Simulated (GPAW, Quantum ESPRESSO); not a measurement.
# B K-edge XANES of MgB2 (P6/mmm), part 2 of 3

Do two independent programs agree on the B K edge of MgB2 (P6/mmm)? The same cell and functional are run with XSpectra and with GPAW.

Quantum ESPRESSO 7.5 and GPAW 26.7.0; core-hole supercells, plane-wave PAW PBE.

So far. Step 8 (Spectrum with XCH, B atom 2 (Quantum ESPRESSO)): The total-energy difference is 192.02 eV. One term is added: -5.59 eV, since the hole is spin-paired here and a spin-polarised one costs that much less in the free atom (computed apart). The photon energy is then 186.43 eV. The functional leaves an error of a few eV in such absolute values.

## Step 11: Spectrum without a core hole, B atom 2 (GPAW)

This cheap baseline ignores the attraction of the hole: it shows the absorber's empty states as they are in the ground state. The data set with a hole of occupation 0 only carries the core orbital.

File xas.py:

```python
import numpy as np
from ase import Atoms
from ase.parallel import parprint, paropen
from gpaw import GPAW, PW, FermiDirac, Mixer, MixerDif, setup_paths
from gpaw.test import gen
setup_paths.insert(0, '.')
gen('B', name='nch1s', xcname='PBE', corehole=(1, 0, 0), write_xml=True)
from gpaw.mpi import world
world.barrier()

atoms = Atoms('MgB2',
    cell=[[3.085, 0, 0],
     [-1.5425, 2.67168837, 0],
     [0, 0, 3.523]],
    scaled_positions=[[0, 0, 0],
     [0.66666667, 0.33333333, 0.5],
     [0.33333333, 0.66666667, 0.5]],
    pbc=True)
atoms.calc = calc = GPAW(legacy_gpaw=True, mode=PW(500, force_complex_dtype=True), xc='PBE', setups={1: 'nch1s'},
    kpts={'size': (13, 13, 10), 'gamma': True}, occupations=FermiDirac(0.1),
    charge=0, mixer=Mixer(0.1, 5, 50), maxiter=150,
    convergence={'density': 0.0001, 'eigenstates': 1e-6}, txt='scf.txt')
energy = atoms.get_potential_energy() + calc.get_reference_energy()
ef = calc.get_fermi_level()
out = dict(energy=energy, fermi=ef, forces=atoms.get_forces().tolist())
parprint(f'all-electron energy {energy:.4f} eV, Fermi level {ef:.4f} eV')
ev = np.array([[calc.get_eigenvalues(k, s) for k in range(len(calc.get_ibz_k_points()))] for s in range(calc.get_number_of_spins())])
out['homo'], out['lumo'], out['counts'] = ev[ev < ef].max(), ev[ev > ef].min(), sorted(set((ev < ef).sum((0, 2)).tolist()))
out['filled'] = (ev[:, 0] < ef).sum(1).tolist()

from ase.units import Ha
from gpaw.xas import dipole_matrix_elements
nb = int(calc.get_number_of_electrons() / 2) + 21
top = nb
nscf = calc.fixed_density(kpts={'size': (11, 11, 9), 'gamma': True},
    convergence={'eigenstates': 1.0}, txt='nscf.txt')
nscf.diagonalize_full_hamiltonian(nbands=nb)
cell = atoms.cell.array
ops = [cell.T @ U.T @ np.linalg.inv(cell.T) for U in nscf.wfs.kd.symmetry.op_scc]
E = np.arange(-25, 34, 0.1)
fwhm = np.interp(E, [4, 25], [0.9, 3.5])
Y, X, zero, highest = 0, 0, 1e9, 1e9
for spin in range(nscf.get_number_of_spins()):
    wfs = nscf.wfs
    mine = wfs.bd.get_slice()  # this rank's bands
    A = dipole_matrix_elements(wfs.setups[1])
    eps = np.zeros((wfs.kd.nibzkpts, nb))
    d = np.zeros((3, A.shape[1], wfs.kd.nibzkpts, nb), complex)
    for kpt in wfs.kpt_u:
        if kpt.s == spin and 1 in kpt.P_ani:
            eps[kpt.k, mine] = kpt.eps_n * Ha
            d[:, :, kpt.k, mine] = (kpt.weight * wfs.nspins / 2) ** 0.5 * np.inner(A, kpt.P_ani[1])
    world.sum(eps)
    world.sum(d)
    T = np.einsum('amkn,bmkn->abkn', d, d.conj()).real
    T = sum(np.einsum('ai,ijkn,bj->abkn', R, T, R) for R in ops) / len(ops)
    empty = eps > ef
    zero, highest = min(zero, eps[empty].min()), min(highest, eps[:, top - 1].min())
    lines = [(eps, T, empty)] if spin == 0 else lines + [(eps, T, empty)]
for eps, T, empty in lines:
    f = np.einsum('aakn->akn', T).reshape(3, -1)
    x = eps.ravel() - zero
    w = np.interp(x, E, fwhm) / 2.35482
    g = np.exp(-0.5 * ((E[:, None] - x) / w) ** 2) / (w * (2 * np.pi) ** 0.5)
    Y = Y + (f * empty.ravel()) @ g.T
    X = X + (f * ~empty.ravel()) @ g.T
out.update(E=E.round(2).tolist(), xas=Y.tolist(), xes=X.tolist(), zero=zero, valid=highest - zero, nk=len(eps), nb=nb)
for i in range(0, len(E), 10):
    parprint(f'{E[i]:7.2f}', *(f'{v:10.3e}' for v in Y[:, i]))
import json
with paropen('out.json', 'w') as f:
    json.dump(out, f)
```

Launch:

```console
OMP_NUM_THREADS=1 mpirun -n 4 gpaw python xas.py
```

The B K spectrum, B atom 2, no core hole (energy from the lowest empty level; intensity scaled to a mean of 1 over the first 20 eV; polarised curves are means over the symmetry-equivalent atoms):

| E (eV) | isotropic | ε ⊥ c | ε ∥ c |
| --- | --- | --- | --- |
| -2.0 | 0.00 | 0.00 | 0.00 |
| -1.5 | 0.00 | 0.00 | 0.00 |
| -1.0 | 0.00 | 0.01 | 0.00 |
| -0.5 | 0.09 | 0.10 | 0.06 |
| 0.0 | 0.39 | 0.39 | 0.39 |
| 0.5 | 0.52 | 0.37 | 0.82 |
| 1.0 | 0.35 | 0.12 | 0.80 |
| 1.5 | 0.26 | 0.03 | 0.72 |
| 2.0 | 0.32 | 0.04 | 0.90 |
| 2.5 | 0.36 | 0.05 | 0.98 |
| 3.0 | 0.36 | 0.06 | 0.97 |
| 3.5 | 0.40 | 0.09 | 1.02 |
| 4.0 | 0.36 | 0.11 | 0.86 |
| 4.5 | 0.37 | 0.15 | 0.83 |
| 5.0 | 0.49 | 0.26 | 0.95 |
| 5.5 | 0.63 | 0.48 | 0.94 |
| 6.0 | 0.83 | 0.79 | 0.91 |
| 6.5 | 1.01 | 1.02 | 0.97 |
| 7.0 | 1.03 | 1.00 | 1.10 |
| 7.5 | 1.02 | 0.92 | 1.21 |
| 8.0 | 1.05 | 0.95 | 1.24 |
| 8.5 | 1.03 | 0.96 | 1.18 |
| 9.0 | 0.98 | 0.90 | 1.16 |
| 9.5 | 1.00 | 0.86 | 1.26 |
| 10.0 | 1.07 | 0.93 | 1.34 |
| 10.5 | 1.13 | 1.02 | 1.34 |
| 11.0 | 1.14 | 1.04 | 1.34 |
| 11.5 | 1.13 | 1.00 | 1.40 |
| 12.0 | 1.18 | 1.02 | 1.49 |
| 12.5 | 1.26 | 1.13 | 1.51 |
| 13.0 | 1.30 | 1.24 | 1.43 |
| 13.5 | 1.30 | 1.33 | 1.25 |
| 14.0 | 1.29 | 1.42 | 1.03 |
| 14.5 | 1.32 | 1.55 | 0.87 |
| 15.0 | 1.41 | 1.71 | 0.81 |
| 15.5 | 1.54 | 1.88 | 0.84 |
| 16.0 | 1.67 | 2.06 | 0.88 |
| 16.5 | 1.76 | 2.21 | 0.87 |
| 17.0 | 1.78 | 2.28 | 0.79 |
| 17.5 | 1.70 | 2.21 | 0.69 |
| 18.0 | 1.54 | 2.00 | 0.62 |
| 18.5 | 1.32 | 1.68 | 0.61 |
| 19.0 | 1.11 | 1.34 | 0.65 |
| 19.5 | 0.95 | 1.05 | 0.74 |
| 20.0 | 0.86 | 0.85 | 0.87 |
| 20.5 | 0.84 | 0.74 | 1.03 |
| 21.0 | 0.86 | 0.70 | 1.18 |
| 21.5 | 0.90 | 0.70 | 1.31 |
| 22.0 | 0.93 | 0.70 | 1.38 |
| 22.5 | 0.92 | 0.69 | 1.38 |
| 23.0 | 0.89 | 0.67 | 1.32 |
| 23.5 | 0.82 | 0.64 | 1.19 |
| 24.0 | 0.74 | 0.60 | 1.02 |
| 24.5 | 0.65 | 0.56 | 0.84 |
| 25.0 | 0.57 | 0.52 | 0.67 |
| 25.5 | 0.50 | 0.49 | 0.53 |
| 26.0 | 0.45 | 0.46 | 0.43 |
| 26.5 | 0.43 | 0.46 | 0.37 |
| 27.0 | 0.43 | 0.47 | 0.35 |
| 27.5 | 0.44 | 0.49 | 0.35 |
| 28.0 | 0.48 | 0.53 | 0.37 |
| 28.5 | 0.51 | 0.58 | 0.39 |
| 29.0 | 0.56 | 0.63 | 0.41 |
| 29.5 | 0.59 | 0.67 | 0.42 |
| 30.0 | 0.61 | 0.70 | 0.43 |
| 30.5 | 0.62 | 0.70 | 0.45 |

Main maxima below 24 eV (height): 0.4 eV (0.53), 3.4 eV (0.40), 8.2 eV (1.05), 16.9 eV (1.79) and 22.2 eV (0.93). 

The same matrix elements for filled bands give the B K emission of B atom 2 (ground-state approximation; energy from the lowest empty level, largest value 1):

| E (eV) | emission |
| --- | --- |
| -24.00 | 0.00 |
| -23.25 | 0.00 |
| -22.50 | 0.00 |
| -21.75 | 0.00 |
| -21.00 | 0.00 |
| -20.25 | 0.00 |
| -19.50 | 0.00 |
| -18.75 | 0.00 |
| -18.00 | 0.00 |
| -17.25 | 0.00 |
| -16.50 | 0.00 |
| -15.75 | 0.00 |
| -15.00 | 0.00 |
| -14.25 | 0.00 |
| -13.50 | 0.00 |
| -12.75 | 0.00 |
| -12.00 | 0.00 |
| -11.25 | 0.02 |
| -10.50 | 0.04 |
| -9.75 | 0.06 |
| -9.00 | 0.08 |
| -8.25 | 0.09 |
| -7.50 | 0.13 |
| -6.75 | 0.23 |
| -6.00 | 0.26 |
| -5.25 | 0.37 |
| -4.50 | 0.43 |
| -3.75 | 0.61 |
| -3.00 | 0.72 |
| -2.25 | 1.00 |
| -1.50 | 0.91 |
| -0.75 | 0.68 |
| 0.00 | 0.33 |
| 0.75 | 0.01 |
| 1.50 | 0.00 |
| 2.25 | 0.00 |
| 3.00 | 0.00 |

Emission maxima: -2.2 eV (1.00).

## Step 12: Supercell without a hole, the energy reference (GPAW)

Total energies of two programs can't be mixed, so the cell and mesh of GPAW's hole run get a reference energy of their own.

File scf.py:

```python
import numpy as np
from ase import Atoms
from ase.parallel import parprint, paropen
from gpaw import GPAW, PW, FermiDirac, Mixer, MixerDif, setup_paths
from gpaw.test import gen
setup_paths.insert(0, '.')
gen('B', name='nch1s', xcname='PBE', corehole=(1, 0, 0), write_xml=True)
from gpaw.mpi import world
world.barrier()

atoms = Atoms('Mg6B12',
    cell=[[4.6275, 2.67168837, 0],
     [4.6275, -2.67168837, 0],
     [0, 0, -7.046]],
    scaled_positions=[[0, 0, 0],
     [0, 0, 0.5],
     [0.33333333, 0.33333333, 0],
     [0.33333333, 0.33333333, 0.5],
     [0.66666667, 0.66666667, 0],
     [0.66666667, 0.66666667, 0.5],
     [0.33333333, 0, 0.75],
     [0.33333333, 0, 0.25],
     [0.66666667, 0.33333333, 0.75],
     [0.66666667, 0.33333333, 0.25],
     [0, 0.66666667, 0.75],
     [0, 0.66666667, 0.25],
     [0.33333333, 0.66666667, 0.75],
     [0.33333333, 0.66666667, 0.25],
     [0.66666667, 0, 0.75],
     [0.66666667, 0, 0.25],
     [0, 0.33333333, 0.75],
     [0, 0.33333333, 0.25]],
    pbc=True)
atoms.calc = calc = GPAW(legacy_gpaw=True, mode=PW(500, force_complex_dtype=True), xc='PBE', setups={6: 'nch1s'},
    kpts={'size': (5, 5, 4), 'gamma': True}, occupations=FermiDirac(0.1),
    charge=0, mixer=Mixer(0.1, 5, 50), maxiter=150,
    convergence={'density': 0.0001, 'eigenstates': 1e-6}, txt='scf.txt')
energy = atoms.get_potential_energy() + calc.get_reference_energy()
ef = calc.get_fermi_level()
out = dict(energy=energy, fermi=ef, forces=atoms.get_forces().tolist())
parprint(f'all-electron energy {energy:.4f} eV, Fermi level {ef:.4f} eV')
ev = np.array([[calc.get_eigenvalues(k, s) for k in range(len(calc.get_ibz_k_points()))] for s in range(calc.get_number_of_spins())])
out['homo'], out['lumo'], out['counts'] = ev[ev < ef].max(), ev[ev > ef].min(), sorted(set((ev < ef).sum((0, 2)).tolist()))
out['filled'] = (ev[:, 0] < ef).sum(1).tolist()
import json
with paropen('out.json', 'w') as f:
    json.dump(out, f)
```

Launch:

```console
OMP_NUM_THREADS=1 mpirun -n 4 gpaw python scf.py
```

Reference energy: -40824.041 eV with the cores included.

## Step 13: Spectrum with XCH, B atom 2 (GPAW)

The holes are 5.3 Å apart. The excited electron is kept in the cell, where it fills the lowest empty states and screens the hole. After the field has converged, empty bands are computed with the density fixed and the dipole matrix elements are summed.

File xas.py:

```python
import numpy as np
from ase import Atoms
from ase.parallel import parprint, paropen
from gpaw import GPAW, PW, FermiDirac, Mixer, MixerDif, setup_paths
from gpaw.test import gen
setup_paths.insert(0, '.')
gen('B', name='fch1s', xcname='PBE', corehole=(1, 0, 1), write_xml=True)
from gpaw.mpi import world
world.barrier()

atoms = Atoms('Mg6B12',
    cell=[[4.6275, 2.67168837, 0],
     [4.6275, -2.67168837, 0],
     [0, 0, -7.046]],
    scaled_positions=[[0, 0, 0],
     [0, 0, 0.5],
     [0.33333333, 0.33333333, 0],
     [0.33333333, 0.33333333, 0.5],
     [0.66666667, 0.66666667, 0],
     [0.66666667, 0.66666667, 0.5],
     [0.33333333, 0, 0.75],
     [0.33333333, 0, 0.25],
     [0.66666667, 0.33333333, 0.75],
     [0.66666667, 0.33333333, 0.25],
     [0, 0.66666667, 0.75],
     [0, 0.66666667, 0.25],
     [0.33333333, 0.66666667, 0.75],
     [0.33333333, 0.66666667, 0.25],
     [0.66666667, 0, 0.75],
     [0.66666667, 0, 0.25],
     [0, 0.33333333, 0.75],
     [0, 0.33333333, 0.25]],
    pbc=True)
atoms.calc = calc = GPAW(legacy_gpaw=True, mode=PW(500, force_complex_dtype=True), xc='PBE', setups={6: 'fch1s'},
    kpts={'size': (5, 5, 4), 'gamma': True}, occupations=FermiDirac(0.1),
    charge=-1, mixer=Mixer(0.1, 5, 50), maxiter=150,
    convergence={'density': 0.0001, 'eigenstates': 1e-6}, txt='scf.txt')
energy = atoms.get_potential_energy() + calc.get_reference_energy()
ef = calc.get_fermi_level()
out = dict(energy=energy, fermi=ef, forces=atoms.get_forces().tolist())
parprint(f'all-electron energy {energy:.4f} eV, Fermi level {ef:.4f} eV')
ev = np.array([[calc.get_eigenvalues(k, s) for k in range(len(calc.get_ibz_k_points()))] for s in range(calc.get_number_of_spins())])
out['homo'], out['lumo'], out['counts'] = ev[ev < ef].max(), ev[ev > ef].min(), sorted(set((ev < ef).sum((0, 2)).tolist()))
out['filled'] = (ev[:, 0] < ef).sum(1).tolist()

from ase.units import Ha
from gpaw.xas import dipole_matrix_elements
nb = int(calc.get_number_of_electrons() / 2) + 106
top, nb = nb, nb + 8 + nb // 12
nscf = calc.fixed_density(kpts={'size': (7, 7, 5), 'gamma': True}, nbands=nb,
    convergence={'bands': top, 'eigenstates': 5e-3}, maxiter=60, txt='nscf.txt')
cell = atoms.cell.array
ops = [cell.T @ U.T @ np.linalg.inv(cell.T) for U in nscf.wfs.kd.symmetry.op_scc]
E = np.arange(-6, 34, 0.1)
fwhm = np.interp(E, [4, 25], [0.9, 3.5])
Y, X, zero, highest = 0, 0, 1e9, 1e9
for spin in range(nscf.get_number_of_spins()):
    wfs = nscf.wfs
    mine = wfs.bd.get_slice()  # this rank's bands
    A = dipole_matrix_elements(wfs.setups[6])
    eps = np.zeros((wfs.kd.nibzkpts, nb))
    d = np.zeros((3, A.shape[1], wfs.kd.nibzkpts, nb), complex)
    for kpt in wfs.kpt_u:
        if kpt.s == spin and 6 in kpt.P_ani:
            eps[kpt.k, mine] = kpt.eps_n * Ha
            d[:, :, kpt.k, mine] = (kpt.weight * wfs.nspins / 2) ** 0.5 * np.inner(A, kpt.P_ani[6])
    world.sum(eps)
    world.sum(d)
    T = np.einsum('amkn,bmkn->abkn', d, d.conj()).real
    T = sum(np.einsum('ai,ijkn,bj->abkn', R, T, R) for R in ops) / len(ops)
    empty = eps > ef
    zero, highest = min(zero, eps[empty].min()), min(highest, eps[:, top - 1].min())
    lines = [(eps, T, empty)] if spin == 0 else lines + [(eps, T, empty)]
for eps, T, empty in lines:
    f = np.einsum('aakn->akn', T).reshape(3, -1)
    x = eps.ravel() - zero
    w = np.interp(x, E, fwhm) / 2.35482
    g = np.exp(-0.5 * ((E[:, None] - x) / w) ** 2) / (w * (2 * np.pi) ** 0.5)
    Y = Y + (f * empty.ravel()) @ g.T
    X = X + (f * ~empty.ravel()) @ g.T
out.update(E=E.round(2).tolist(), xas=Y.tolist(), xes=X.tolist(), zero=zero, valid=highest - zero, nk=len(eps), nb=nb)
for i in range(0, len(E), 10):
    parprint(f'{E[i]:7.2f}', *(f'{v:10.3e}' for v in Y[:, i]))
import json
with paropen('out.json', 'w') as f:
    json.dump(out, f)
```

Launch:

```console
OMP_NUM_THREADS=1 mpirun -n 4 gpaw python xas.py
```

The B K spectrum, B atom 2, excited-electron core hole (neutral cell) (energy from the lowest empty level; intensity scaled to a mean of 1 over the first 20 eV; polarised curves are means over the symmetry-equivalent atoms):

| E (eV) | isotropic | ε ⊥ c | ε ∥ c |
| --- | --- | --- | --- |
| -2.0 | 0.00 | 0.00 | 0.00 |
| -1.5 | 0.00 | 0.00 | 0.00 |
| -1.0 | 0.00 | 0.00 | 0.01 |
| -0.5 | 0.05 | 0.01 | 0.13 |
| 0.0 | 0.22 | 0.02 | 0.63 |
| 0.5 | 0.36 | 0.03 | 1.03 |
| 1.0 | 0.39 | 0.03 | 1.11 |
| 1.5 | 0.40 | 0.03 | 1.13 |
| 2.0 | 0.47 | 0.04 | 1.33 |
| 2.5 | 0.53 | 0.06 | 1.46 |
| 3.0 | 0.45 | 0.10 | 1.16 |
| 3.5 | 0.46 | 0.19 | 1.00 |
| 4.0 | 0.56 | 0.34 | 0.99 |
| 4.5 | 0.80 | 0.67 | 1.08 |
| 5.0 | 1.18 | 1.20 | 1.13 |
| 5.5 | 1.55 | 1.67 | 1.30 |
| 6.0 | 1.59 | 1.72 | 1.31 |
| 6.5 | 1.43 | 1.49 | 1.33 |
| 7.0 | 1.29 | 1.28 | 1.32 |
| 7.5 | 1.22 | 1.22 | 1.24 |
| 8.0 | 1.25 | 1.28 | 1.18 |
| 8.5 | 1.30 | 1.35 | 1.21 |
| 9.0 | 1.37 | 1.43 | 1.25 |
| 9.5 | 1.45 | 1.56 | 1.23 |
| 10.0 | 1.47 | 1.61 | 1.18 |
| 10.5 | 1.43 | 1.56 | 1.16 |
| 11.0 | 1.37 | 1.48 | 1.15 |
| 11.5 | 1.34 | 1.46 | 1.11 |
| 12.0 | 1.36 | 1.52 | 1.04 |
| 12.5 | 1.39 | 1.61 | 0.94 |
| 13.0 | 1.35 | 1.64 | 0.79 |
| 13.5 | 1.25 | 1.56 | 0.63 |
| 14.0 | 1.13 | 1.43 | 0.53 |
| 14.5 | 1.07 | 1.35 | 0.52 |
| 15.0 | 1.08 | 1.33 | 0.58 |
| 15.5 | 1.12 | 1.36 | 0.64 |
| 16.0 | 1.11 | 1.34 | 0.65 |
| 16.5 | 1.04 | 1.25 | 0.60 |
| 17.0 | 0.92 | 1.11 | 0.54 |
| 17.5 | 0.79 | 0.92 | 0.52 |
| 18.0 | 0.66 | 0.72 | 0.54 |
| 18.5 | 0.56 | 0.54 | 0.60 |
| 19.0 | 0.50 | 0.41 | 0.70 |
| 19.5 | 0.50 | 0.34 | 0.81 |
| 20.0 | 0.53 | 0.33 | 0.92 |
| 20.5 | 0.57 | 0.36 | 0.99 |
| 21.0 | 0.60 | 0.39 | 1.01 |
| 21.5 | 0.60 | 0.41 | 0.97 |
| 22.0 | 0.58 | 0.42 | 0.90 |
| 22.5 | 0.55 | 0.42 | 0.80 |
| 23.0 | 0.50 | 0.40 | 0.69 |
| 23.5 | 0.44 | 0.38 | 0.57 |
| 24.0 | 0.39 | 0.36 | 0.46 |
| 24.5 | 0.35 | 0.34 | 0.37 |
| 25.0 | 0.32 | 0.33 | 0.30 |
| 25.5 | 0.31 | 0.33 | 0.26 |
| 26.0 | 0.30 | 0.34 | 0.23 |
| 26.5 | 0.32 | 0.36 | 0.23 |
| 27.0 | 0.34 | 0.39 | 0.25 |
| 27.5 | 0.37 | 0.42 | 0.27 |
| 28.0 | 0.41 | 0.46 | 0.30 |
| 28.5 | 0.44 | 0.50 | 0.32 |

Main maxima below 24 eV (height): 2.4 eV (0.53), 5.8 eV (1.61), 9.9 eV (1.47), 12.6 eV (1.39), 15.7 eV (1.12) and 21.4 eV (0.60). 

The total-energy difference is 192.04 eV. With the free-atom term of -5.59 eV for this edge, the photon energy is 186.45 eV.

[end of part 2 of 3]

[Logs are printed without paths, hosts, clocks, repeated set-up lines and the standing remarks that a program may print on its own settings, such as how far it seeks lower states.]

[Hosts, paths, dates, database ids (printed as entryN), source tags and the programs' standing remarks are cut or masked in the printed files.]

[Lists of maxima count a maximum above −3 eV only where it reaches 4 % of the highest in the window and stands out from its surroundings by 2 % of it (1.5 % where it reaches 55 %); shoulders and weaker maxima are passed over, and of the rest the first, up to two pre-edge ones and the few strongest are named.]
